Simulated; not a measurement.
Records of electronic-structure calculations.

```xyz
12
Lattice="-1.907 3.303 -6.234 -1.907 3.303 6.234 7.628 0.000 0.000" Properties=species:S:1:pos:R:3 pbc="T T T" subject="Effective band structure of MgMnBr4 (Mg on 50 % of the Mn sites, one arrangement)" method="DFT, PBEsol, plane-wave PAW, default files, scalar-relativistic (and 1 further level or step)" program="unnamed code" settings_of_one_run="cutoff 420 eV, 4×4×4 k-mesh, Fermi-Dirac occupations, smearing width 0.02 eV, collinear spin, photon energies (21.2, 60, 1486.7, 5414.7) eV, gaussian fwhm 0.6 eV, lorentzian fwhm at zero 0.2 eV, lorentzian slope 0.08 eV per eV, sample temperature 300 K, light unpolarised, analyser angle 90 deg from the beam (unpolarised) or the polarisation (linear), emission gaussian fwhm 0.3 eV, DOS method Gaussian, spectral half width 0.08 eV, supercell matrix ([0, 1, -1], [0, 1, 1], [2, 0, 0]), primitive lattice ([3.81375, 0.0, 0.0], [-1.906875, 3.302804, 0.0], [0.0, 0.0, 6.23375]) Å, paw, starting moments 0 0 0 0 0 0 0 0 0 4 4 0 μB" cost="3 runs, 3 min in all on 4 threads of Arm Neoverse V2, shared host (the runs of this entry)" notes="The structure was built from a prototype and need not be the compound’s stable phase. In doubt: warnings of the run leave room for a lower electronic state, so energies may not be the lowest and differences between runs may mislead. The run is spin-polarised, with a total moment of 10.00 μB a cell (absolute 10.01). The program’s warnings: other magnetic order. The metal moments are parallel here, while many such compounds order antiferromagnetically, which changes gaps and band edges. Semilocal Kohn–Sham gaps are too small." least_gap_of_the_main_run_on_its_meshes_and_path="1.56 eV" valence_top_among_the_solved_points="-0.01 eV, weight 0.52 at (0.00, 0.00, 0.50) of the small cell's zone" conduction_bottom_among_the_solved_points="1.55 eV, weight 0.57 at (0.50, 0.50, 0.00) of the small cell's zone" weight_of_the_stored_levels_near_the_edges_6_ev_each_way_at_most_held_by_levels_of_under_half_a_state="23 %, in 16.4 levels a point" strongest_listed_peak_within_13_ev_of_the_zero_at_1486p7_ev="2.3 eV binding, mostly Br 4p" strongest_listed_peak_within_13_ev_of_the_zero_at_21p2_ev="2.3 eV binding, mostly Br 4p" mn_3d_centre_of_the_filled_part="-2.34 eV (5.4 states an atom)"
Br   -0.008    4.408   -1.491
Br    1.913    1.097   -1.493
Br    3.820    4.400   -1.493
Br    5.712    1.106   -1.491
Br   -0.006    2.206    1.493
Br   -1.899    5.500    1.491
Br    3.822    2.197    1.491
Br    1.900    5.508    1.493
Mg    0.000    0.000    0.000
Mn   -1.907    3.303    0.000
Mn    3.814    0.000    0.000
Mg    1.907    3.303    0.000
```

[Logs are printed without paths, hosts, clocks, repeated set-up lines and the standing remarks that a program may print on its own settings, such as how far it seeks lower states.]

[Hosts, paths, dates, database ids (printed as entryN), source tags and the programs' standing remarks are cut or masked in the printed files.]

[Maps of the electrostatic potential energy from the program leave out the sawtooth potential of an applied field or a dipole correction, so their vacuum need not be flat; work functions include it.]
